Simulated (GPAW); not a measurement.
**The basis that the transmission of a carbon nanotube (3, 3); a Li atom over a ring needs**

How well does a carbon nanotube (3, 3); a Li atom over a ring conduct at low bias, and how far do basis and functional move the answer?

Main program and level: GPAW 26.7.0; GPAW LCAO, PAW setups; Landauer transmission from Green's functions with principal layers (ASE), zero bias.

## 1. The starting structure

The cell holds 145 atoms: 144 C and 1 Li. Cell: a = 12.068 Å, b = 12.068 Å, c = 29.514 Å, α = 90.0°, β = 90.0°, γ = 90.0°. Regions: left lead, 60 atoms (60 C); channel, 25 atoms (24 C and 1 Li); right lead, 60 atoms (60 C). Vacuum lies along a and b. The structure is stacked along c, and the current runs across the ab planes.

## 2. GPAW, szp

One radial function a shell plus polarisation makes the matrices smaller; the question is what that costs.

Contents of run.py:

```python
import json
import numpy as np
from ase import Atoms
from ase.transport.calculators import TransportCalculator
from gpaw import GPAW, FermiDirac
from gpaw.lcao.tools import get_lcao_hamiltonian
from scipy.linalg import eigh

# The junction with lead layers at both ends, along the third cell vector
device = Atoms(
    ['C', 'C', 'C', 'C', 'C', 'C', 'C', 'C', 'C', 'C', 'C', 'C', 'C', 'C', 'C', 'C', 'C', 'C', 'C', 'C', 'C', 'C', 'C', 'C', 'C', 'C', 'C', 'C', 'C', 'C', 'C', 'C', 'C', 'C', 'C', 'C', 'C', 'C', 'C', 'C', 'C', 'C', 'C', 'C', 'C', 'C', 'C', 'C', 'C', 'C', 'C', 'C', 'C', 'C', 'C', 'C', 'C', 'C', 'C', 'C', 'C', 'C', 'C', 'C', 'Li', 'C', 'C', 'C', 'C', 'C', 'C', 'C', 'C', 'C', 'C', 'C', 'C', 'C', 'C', 'C', 'C', 'C', 'C', 'C', 'C', 'C', 'C', 'C', 'C', 'C', 'C', 'C', 'C', 'C', 'C', 'C', 'C', 'C', 'C', 'C', 'C', 'C', 'C', 'C', 'C', 'C', 'C', 'C', 'C', 'C', 'C', 'C', 'C', 'C', 'C', 'C', 'C', 'C', 'C', 'C', 'C', 'C', 'C', 'C', 'C', 'C', 'C', 'C', 'C', 'C', 'C', 'C', 'C', 'C', 'C', 'C', 'C', 'C', 'C', 'C', 'C', 'C', 'C', 'C', 'C'],
    positions=[
        [4.12267, 6.72967, 0.61488],
        [5.01700, 7.79550, 0.61488],
        [5.01700, 4.27250, 0.61488],
        [6.38720, 4.03090, 0.61488],
        [7.59213, 7.34143, 0.61488],
        [8.06800, 6.03400, 0.61488],
        [4.00000, 6.03400, 1.84463],
        [4.47587, 4.72657, 1.84463],
        [5.68080, 8.03710, 1.84463],
        [7.05100, 7.79550, 1.84463],
        [7.05100, 4.27250, 1.84463],
        [7.94534, 5.33833, 1.84463],
        [4.12267, 6.72967, 3.07439],
        [5.01700, 7.79550, 3.07439],
        [5.01700, 4.27250, 3.07439],
        [6.38720, 4.03090, 3.07439],
        [7.59213, 7.34143, 3.07439],
        [8.06800, 6.03400, 3.07439],
        [4.00000, 6.03400, 4.30415],
        [4.47587, 4.72657, 4.30415],
        [5.68080, 8.03710, 4.30415],
        [7.05100, 7.79550, 4.30415],
        [7.05100, 4.27250, 4.30415],
        [7.94534, 5.33833, 4.30415],
        [4.12267, 6.72967, 5.53390],
        [5.01700, 7.79550, 5.53390],
        [5.01700, 4.27250, 5.53390],
        [6.38720, 4.03090, 5.53390],
        [7.59213, 7.34143, 5.53390],
        [8.06800, 6.03400, 5.53390],
[... 109 atom lines left out ...]
        [4.00000, 6.03400, 28.89927],
        [4.47587, 4.72657, 28.89927],
        [5.68080, 8.03710, 28.89927],
        [7.05100, 7.79550, 28.89927],
        [7.05100, 4.27250, 28.89927],
        [7.94534, 5.33833, 28.89927]],
    cell=[[12.068, 0.0, 0.0], [0.0, 12.068, 0.0], [0.0, 0.0, 29.51415]],
    pbc=True,
    magmoms=[0.0, 0.0, 0.0, 0.0, 0.0, 0.0, 0.0, 0.0, 0.0, 0.0, 0.0, 0.0, 0.0, 0.0, 0.0, 0.0, 0.0, 0.0, 0.0, 0.0, 0.0, 0.0, 0.0, 0.0, 0.0, 0.0, 0.0, 0.0, 0.0, 0.0, 0.0, 0.0, 0.0, 0.0, 0.0, 0.0, 0.0, 0.0, 0.0, 0.0, 0.0, 0.0, 0.0, 0.0, 0.0, 0.0, 0.0, 0.0, 0.0, 0.0, 0.0, 0.0, 0.0, 0.0, 0.0, 0.0, 0.0, 0.0, 0.0, 0.0, 0.5, 0.0, 0.0, 0.0, 0.0, 0.5, 0.0, 0.0, 0.0, 0.5, 0.0, 0.5, 0.0, 0.0, 0.0, 0.0, 0.0, 0.0, 0.0, 0.0, 0.0, 0.0, 0.0, 0.0, 0.0, 0.0, 0.0, 0.0, 0.0, 0.0, 0.0, 0.0, 0.0, 0.0, 0.0, 0.0, 0.0, 0.0, 0.0, 0.0, 0.0, 0.0, 0.0, 0.0, 0.0, 0.0, 0.0, 0.0, 0.0, 0.0, 0.0, 0.0, 0.0, 0.0, 0.0, 0.0, 0.0, 0.0, 0.0, 0.0, 0.0, 0.0, 0.0, 0.0, 0.0, 0.0, 0.0, 0.0, 0.0, 0.0, 0.0, 0.0, 0.0, 0.0, 0.0, 0.0, 0.0, 0.0, 0.0, 0.0, 0.0, 0.0, 0.0, 0.0, 0.0])

# One principal layer of the lead: the first 36 atoms of the device
lead = Atoms(
    ['C', 'C', 'C', 'C', 'C', 'C', 'C', 'C', 'C', 'C', 'C', 'C', 'C', 'C', 'C', 'C', 'C', 'C', 'C', 'C', 'C', 'C', 'C', 'C', 'C', 'C', 'C', 'C', 'C', 'C', 'C', 'C', 'C', 'C', 'C', 'C'],
    positions=[
        [4.12267, 6.72967, 0.61488],
        [5.01700, 7.79550, 0.61488],
        [5.01700, 4.27250, 0.61488],
        [6.38720, 4.03090, 0.61488],
        [7.59213, 7.34143, 0.61488],
        [8.06800, 6.03400, 0.61488],
        [4.00000, 6.03400, 1.84463],
        [4.47587, 4.72657, 1.84463],
        [5.68080, 8.03710, 1.84463],
        [7.05100, 7.79550, 1.84463],
        [7.05100, 4.27250, 1.84463],
        [7.94534, 5.33833, 1.84463],
        [4.12267, 6.72967, 3.07439],
        [5.01700, 7.79550, 3.07439],
        [5.01700, 4.27250, 3.07439],
        [6.38720, 4.03090, 3.07439],
        [7.59213, 7.34143, 3.07439],
        [8.06800, 6.03400, 3.07439],
        [4.00000, 6.03400, 4.30415],
        [4.47587, 4.72657, 4.30415],
        [5.68080, 8.03710, 4.30415],
        [7.05100, 7.79550, 4.30415],
        [7.05100, 4.27250, 4.30415],
        [7.94534, 5.33833, 4.30415],
        [4.12267, 6.72967, 5.53390],
        [5.01700, 7.79550, 5.53390],
        [5.01700, 4.27250, 5.53390],
        [6.38720, 4.03090, 5.53390],
        [7.59213, 7.34143, 5.53390],
        [8.06800, 6.03400, 5.53390],
        [4.00000, 6.03400, 6.76366],
        [4.47587, 4.72657, 6.76366],
        [5.68080, 8.03710, 6.76366],
        [7.05100, 7.79550, 6.76366],
        [7.05100, 4.27250, 6.76366],
        [7.94534, 5.33833, 6.76366]],
    cell=[[12.068, 0.0, 0.0], [0.0, 12.068, 0.0], [0.0, 0.0, 7.37854]],
    pbc=True,
    magmoms=[0.0, 0.0, 0.0, 0.0, 0.0, 0.0, 0.0, 0.0, 0.0, 0.0, 0.0, 0.0, 0.0, 0.0, 0.0, 0.0, 0.0, 0.0, 0.0, 0.0, 0.0, 0.0, 0.0, 0.0, 0.0, 0.0, 0.0, 0.0, 0.0, 0.0, 0.0, 0.0, 0.0, 0.0, 0.0, 0.0])

settings = dict(mode='lcao', basis='szp(dzp)', xc='PBE', h=0.2,
                occupations=FermiDirac(0.1), maxiter=250,
                mixer=dict(beta=0.05, nmaxold=8, weight=100.0),
                convergence=dict(density=0.0001))
energies = np.arange(-2, 2 + 1e-9, 0.05)
eta = 0.0001
n1, n2 = 1, 1
# k and -k transmit alike, so half of the mesh across the current serves
mesh = [(i, j) for i in range(n1) for j in range(n2) if (i, j) <= (-i % n1, -j % n2)]
weights = np.array([1 if (i, j) == (-i % n1, -j % n2) else 2 for i, j in mesh]) / (n1 * n2)


def ground_state(atoms, size, txt):
    atoms.calc = GPAW(kpts={'size': size, 'gamma': True}, symmetry={'tolerance': 1e-3}, txt=txt, **settings)
    atoms.get_potential_energy()
    return atoms.calc.get_fermi_level()


def blocks(atoms, fermi, points, nz, cells):
    """H - E_F S and S between cell 0 and the cells above it, at each point across the current."""
    kz = np.arange(nz) / nz
    calc = atoms.calc.fixed_density(kpts=[(*k, z) for k in points for z in kz], symmetry='off', txt=None)
    H, S = get_lcao_hamiltonian(calc)
    H = (H - fermi * S).reshape(len(H), len(points), nz, *S.shape[1:])
    S = S.reshape(H.shape[1:])
    phases = [np.exp(-2j * np.pi * kz * R) / nz for R in cells]
    return [(np.einsum('skzij,z->ksij', H, p), np.einsum('kzij,z->kij', S, p)) for p in phases]


def pair(a, b):
    return np.block([[a, b], [b.T.conj(), a]])


def count_channels(h, s, cells, nk=240):
    """Half the number of times that the lead's bands cross each energy, unfolded to its shortest repeat."""
    b = len(h) // cells
    bands = []
    for k in (np.arange(nk + 1) + 0.5) / nk:
        hk, sk = h[:b, :b].copy(), s[:b, :b].copy()
        for R in range(1, cells):
            phase, block = np.exp(2j * np.pi * k * R), slice(R * b, (R + 1) * b)
            hk += h[:b, block] * phase + (h[:b, block] * phase).T.conj()
            sk += s[:b, block] * phase + (s[:b, block] * phase).T.conj()
        w, u = eigh(sk)
        x = u[:, w > 1e-5] / w[w > 1e-5]**0.5  # drop near-dependent combinations
        bands.append(np.r_[eigh(x.T.conj() @ hk @ x, eigvals_only=True), [1e9] * (w <= 1e-5).sum()])
    below = np.array(bands)[:, :, None] < energies
    return (below[1:] != below[:-1]).sum((0, 1)) / 2


fermi_lead = ground_state(lead, (1, 1, 15), 'lead.txt')
fermi_device = ground_state(device, (1, 1, 3), 'device.txt')
T, channels, eigen, tail, misfit, shifts = [], [], [], 0.0, 0.0, []
for first in range(0, len(mesh), 2):
    points = [(i / n1, j / n2) for i, j in mesh[first:first + 2]]
    (H0k, S0k), (H1k, S1k), (H2k, _) = blocks(lead, fermi_lead, points, 5, range(3))
    [(Hk, Sk)] = blocks(device, fermi_device, points, 2, [0])
    tail = max(tail, abs(H2k).max())
    for H0, S0, H1, S1, H, S in zip(H0k, S0k, H1k, S1k, Hk, Sk):
        n = len(S0)
        # Shift the lead onto the potential of the device's first layer
        shift = ((H[:, 0, 0] - H0[:, 0, 0]) / S0[0, 0]).real.mean()
        shifts.append(shift)
        misfit = max(misfit, abs(H[:, :n, :n] - H0 - shift * S0).max())
        Tk, Ck, Ek = [], [], []
        for s in range(len(H)):
            t = s % len(H0)  # a lead without moments serves both spins
            h1, s1 = pair(H0[t] + shift * S0, H1[t] + shift * S1), pair(S0, S1)
            leads = dict(h1=h1, s1=s1, energies=energies, eta=eta, eta1=eta, eta2=eta)
            calc = TransportCalculator(h=H[s], s=S, eigenchannels=3, **leads)
            Tk.append(calc.get_transmission())
            Ek.append(np.sort(calc.eigenchannels_ne, axis=0)[::-1])
            Ck.append(count_channels(h1, s1, 6))
        T.append(Tk)
        channels.append(Ck)
        eigen.append(Ek)
T, channels = np.array(T), np.array(channels)
mean, open_channels = np.einsum('kse,k->se', T, weights), np.einsum('kse,k->se', channels, weights)

print(f'basis functions: device {len(S)}, principal layer {n}')
print(f'Fermi level: lead {fermi_lead:.4f} eV, device {fermi_device:.4f} eV; lead shifted by {np.mean(shifts):.4f} eV')
print(f'largest coupling past the next layer {tail:.2e} eV, largest misfit of the first layer {misfit:.3f} eV')
print('  E-E_F (eV)   ' + 'T up        T down      channels up  channels down')
for e, t, c in zip(energies, mean.T, open_channels.T):
    print(f'{e:10.3f}  ', *[f'{x:11.4e}' for x in t], *[f'{x:9.4f}' for x in c])

kT = 8.617333e-5 * 500
fine = np.linspace(energies[0], energies[-1], 4001)
both = np.exp(np.interp(fine, energies, np.log(np.maximum(mean.sum(0) * 2 / len(mean), 1e-30))))
fermi = lambda mu: 1 / (1 + np.exp(np.clip((fine - mu) / kT, -200, 200)))
slope = fermi(0) * (1 - fermi(0)) / kT
G = np.trapezoid(both * slope, fine) / 2
seebeck = -np.trapezoid(both * slope * fine, fine) / (2 * G * 500) * 1e6
print(f'conductance at 500 K: {G:.5g} G0 a cell; thermopower {seebeck:.4g} uV/K')
bias = [0.1, 0.2, 0.5, 1.0, 1.5, 2.0]
current = [38.74 * np.trapezoid(both * (fermi(V / 2) - fermi(-V / 2)), fine) for V in bias]
for V, I in zip(bias, current):
    print(f'current from the zero-bias T(E) at {V} V: {I:.5g} uA')
zero = abs(energies).argmin()
json.dump(dict(energies=energies.tolist(), T=mean.tolist(), channels=open_channels.tolist(), G=G, seebeck=seebeck,
               bias=bias, current=current, tail=tail, misfit=misfit, shift=np.mean(shifts), n_device=len(S), n_lead=n,
               fermi=[fermi_lead, fermi_device], energy=device.get_potential_energy(),
               moments=device.get_magnetic_moments().tolist(), mesh=mesh, weights=weights.tolist(),
               T_k=T[:, :, zero].tolist(), eigen=np.array(eigen[0]).tolist()), open('result.json', 'w'))
```

Launch:

```sh
$ OMP_NUM_THREADS=1 OPENBLAS_NUM_THREADS=1 python run.py
```

Output:

```text
basis functions: device 1300, principal layer 324
Fermi level: lead -2.5809 eV, device -2.3474 eV; lead shifted by -0.0113 eV
largest coupling past the next layer 4.02e-15 eV, largest misfit of the first layer 0.066 eV
  E-E_F (eV)   T up        T down      [channel counts left out]
    -2.000    9.9863e-01  9.9862e-01
    -1.950    9.9851e-01  9.9850e-01
    -1.900    9.9839e-01  9.9839e-01
    -1.850    9.9828e-01  9.9827e-01
    -1.800    9.9817e-01  9.9816e-01
    -1.750    9.9806e-01  9.9806e-01
    -1.700    9.9796e-01  9.9796e-01
    -1.650    9.9787e-01  9.9787e-01
    -1.600    9.9778e-01  9.9778e-01
    -1.550    9.9770e-01  9.9769e-01
    -1.500    9.9762e-01  9.9762e-01
    -1.450    9.9758e-01  9.9759e-01
    -1.400    9.9742e-01  9.9741e-01
    -1.350    9.9738e-01  9.9737e-01
    -1.300    9.9732e-01  9.9732e-01
    -1.250    9.9727e-01  9.9726e-01
[...]
1.650    4.8228e+00  4.8236e+00
     1.700    4.8360e+00  4.8367e+00
     1.750    4.8461e+00  4.8468e+00
     1.800    4.8557e+00  4.8563e+00
     1.850    4.8643e+00  4.8650e+00
     1.900    4.8721e+00  4.8727e+00
     1.950    4.8791e+00  4.8797e+00
     2.000    4.8851e+00  4.8857e+00
conductance at 500 K: 1.9956 G0 a cell; thermopower 0.04307 uV/K
current from the zero-bias T(E) at 0.1 V: 15.461 uA
current from the zero-bias T(E) at 0.2 V: 30.919 uA
current from the zero-bias T(E) at 0.5 V: 77.213 uA
current from the zero-bias T(E) at 1.0 V: 151.09 uA
current from the zero-bias T(E) at 1.5 V: 223.29 uA
current from the zero-bias T(E) at 2.0 V: 330.3 uA
```

It took 33 min on 1 thread of Arm Neoverse V2, shared host; peak memory 3.3 GiB.

Numbers from this step:

```
conductance                                    : 1.996 G₀
largest coupling past the next principal layer : 4.02e-15 eV
largest misfit of the first principal layer    : 0.06632 eV
shift that aligns the lead                     : -0.01134 eV
basis functions of the junction                : 1300
basis functions of a principal layer           : 324
transmission at the Fermi level, spin up       : 1.996
transmission at the Fermi level, spin down     : 1.996
```

Each spin. Transmission, zone mean against energy, zero at the Fermi level:

| energy (eV) | T, spin up | T, spin down |
| --- | --- | --- |
| -2.000 | 0.999 | 0.999 |
| -1.800 | 0.998 | 0.998 |
| -1.600 | 0.998 | 0.998 |
| -1.400 | 0.997 | 0.997 |
| -1.200 | 1.88 | 1.88 |
| -1.000 | 1.95 | 1.95 |
| -0.800 | 1.98 | 1.98 |
| -0.600 | 1.99 | 1.99 |
| -0.400 | 1.99 | 1.99 |
| -0.200 | 1.99 | 1.99 |
| 0.000 | 2.00 | 2.00 |
| 0.200 | 1.99 | 1.99 |
| 0.400 | 1.92 | 1.92 |
| 0.600 | 1.76 | 1.76 |
| 0.700 | 1.86 | 1.86 |
| 0.800 | 2.93 | 2.93 |
| 1.000 | 4.34 | 4.34 |
| 1.200 | 4.63 | 4.63 |
| 1.400 | 4.74 | 4.75 |
| 1.600 | 4.81 | 4.81 |
| 1.800 | 4.86 | 4.86 |
| 2.000 | 4.89 | 4.89 |

Not self-consistent under bias; the bias window is split evenly. The current through one cell, from the zero-bias transmission by bias:

| bias (V) | current through one cell, from the zero-bias transmission (μA) |
| --- | --- |
| 0.100 | 15.5 |
| 0.200 | 30.9 |
| 0.500 | 77.2 |
| 1.000 | 151 |
| 1.500 | 223 |
| 2.000 | 330 |

The transmission of the three most open eigenchannels by energy, zero at the Fermi level:

| energy (eV) | channel 1 up | channel 2 up | channel 3 up | channel 1 down | channel 2 down | channel 3 down |
| --- | --- | --- | --- | --- | --- | --- |
| -2.000 | 0.999 | 5.1e-12 | 3.2e-12 | 0.999 | 5.1e-12 | 3.2e-12 |
| -1.800 | 0.998 | 0 | 0 | 0.998 | 0 | 0 |
| -1.600 | 0.998 | 0 | 0 | 0.998 | 0 | 0 |
| -1.400 | 0.997 | 2.5e-11 | 0 | 0.997 | 2.6e-11 | 0 |
| -1.200 | 0.997 | 0.879 | 0 | 0.997 | 0.879 | 0 |
| -1.000 | 0.997 | 0.955 | 0 | 0.997 | 0.955 | 0 |
| -0.800 | 0.997 | 0.978 | 0 | 0.997 | 0.978 | 0 |
| -0.600 | 0.997 | 0.989 | 0 | 0.997 | 0.990 | 0 |
| -0.400 | 0.997 | 0.995 | 0 | 0.997 | 0.995 | 0 |
| -0.200 | 0.997 | 0.997 | 0 | 0.998 | 0.997 | 0 |
| 0.000 | 0.998 | 0.998 | 0 | 0.998 | 0.998 | 0 |
| 0.200 | 0.998 | 0.993 | 0 | 0.998 | 0.994 | 0 |
| 0.400 | 0.997 | 0.926 | 1.8e-11 | 0.997 | 0.927 | 1.7e-11 |
| 0.600 | 0.981 | 0.781 | 1.2e-9 | 0.982 | 0.781 | 1.2e-9 |
| 0.800 | 0.997 | 0.834 | 0.443 | 0.997 | 0.834 | 0.443 |
| 1.000 | 0.998 | 0.977 | 0.906 | 0.998 | 0.977 | 0.906 |
| 1.200 | 0.998 | 0.996 | 0.965 | 0.998 | 0.996 | 0.965 |
| 1.400 | 0.998 | 0.998 | 0.985 | 0.998 | 0.998 | 0.985 |
| 1.600 | 0.998 | 0.998 | 0.992 | 0.998 | 0.998 | 0.992 |
| 1.800 | 0.999 | 0.999 | 0.995 | 0.999 | 0.998 | 0.995 |
| 2.000 | 0.999 | 0.999 | 0.996 | 0.999 | 0.999 | 0.996 |

Couplings past the next layer reach 4.0e-15 eV, small enough to drop; the matrix elements of the cell's first layer differ from the bulk lead's by up to 0.066 eV. That layer keeps its own values in the calculation, and only beyond it is the lead taken as perfect.

(Part 1 of 3 ends here.)

[Logs are printed without paths, hosts, clocks, repeated set-up lines and the standing remarks that a program may print on its own settings, such as how far it seeks lower states.]

[Hosts, paths, dates, database ids (printed as entryN), source tags and the programs' standing remarks are cut or masked in the printed files.]
